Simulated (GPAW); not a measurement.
Computed results, one entry a study.

```json
{"subject": "hexane-1,6-dithiol between two Ag chains: converging a transmission", "lattice_ang": [[12.4819, 0.0, 0.0], [0.0, 10.338, 0.0], [0.0, 0.0, 42.262]], "atoms": [["Ag", 0.5, 0.5, 0.0315], ["Ag", 0.5, 0.5, 0.0944], ["Ag", 0.5, 0.5, 0.1574], ["Ag", 0.5, 0.5, 0.2203], ["Ag", 0.5, 0.5, 0.2832], ["Ag", 0.5, 0.5, 0.3462], ["S", 0.5986, 0.4926, 0.396], ["H", 0.5073, 0.6372, 0.4312], ["C", 0.536, 0.5374, 0.4332], ["H", 0.4664, 0.4748, 0.437], ["H", 0.6853, 0.5866, 0.4562], ["C", 0.6155, 0.5242, 0.4604], ["H", 0.6447, 0.4243, 0.4619], ["H", 0.5341, 0.6613, 0.4906], ["C", 0.5635, 0.5615, 0.4919], ["H", 0.4939, 0.4993, 0.4963], ["H", 0.7123, 0.6112, 0.515], ["C", 0.6428, 0.5489, 0.5194], ["H", 0.6723, 0.4491, 0.5206], ["H", 0.5611, 0.6856, 0.5494], ["C", 0.5908, 0.5859, 0.5509], ["H", 0.5213, 0.5231, 0.5551], ["H", 0.7396, 0.6367, 0.5742], ["C", 0.6705, 0.5734, 0.5781], ["H", 0.6998, 0.4738, 0.58], ["S", 0.6083, 0.6179, 0.6154], ["Ag", 0.5, 0.5, 0.6538], ["Ag", 0.5, 0.5, 0.7168], ["Ag", 0.5, 0.5, 0.7797], ["Ag", 0.5, 0.5, 0.8426], ["Ag", 0.5, 0.5, 0.9056], ["Ag", 0.5, 0.5, 0.9685]], "method": "GPAW LCAO, PAW setups; Landauer transmission from Green's functions with principal layers (ASE), zero bias (and 1 further level or step)", "program": "GPAW 26.7.0", "settings_of_one_run": "DZP basis, LDA, grid spacing 0.2 Å, smearing width 0.1 eV, energies (-3, 3, 0.075) eV, broadening 0.0001 eV, 1×1×2 SCF mesh, 11 k-points along the leads, period 10.64 Å, temperature 300 K, bias (0.1, 0.2, 0.5, 1, 1.5, 2) V", "cost": "16 runs, 65 min in all on 2 threads of Intel Xeon Platinum 8175M at 2.50GHz (Skylake/Cascade Lake), shared host (the runs of this entry)", "notes": "The geometry was built from estimated bond lengths and not relaxed, so the numbers describe this model structure. Semilocal functionals put molecular levels too near the Fermi level, so such conductances usually come out too high, and chain electrodes have a sharper density of states than real ones. The currents use the zero-bias T(E) throughout, which holds only while the bias is small against the distance to the nearest feature.", "results": {"conductance_at_the_base_settings": "0.00987 G₀", "range_over_the_energy_step_0p0125_to_0p2_ev": "0.00961 to 0.0128 G₀", "range_over_the_smearing_0p01_to_0p4_ev": "0.00127 to 0.0658 G₀", "range_over_the_periods_in_a_principal_layer_2_to_5": "0.00977 to 0.0135 G₀", "range_over_the_broadening_1p0e_6_to_0p05_ev": "0.00331 to 0.00989 G₀"}}
```

[Logs are printed without paths, hosts, clocks, repeated set-up lines and the standing remarks that a program may print on its own settings, such as how far it seeks lower states.]

[Hosts, paths, dates, database ids (printed as entryN), source tags and the programs' standing remarks are cut or masked in the printed files.]
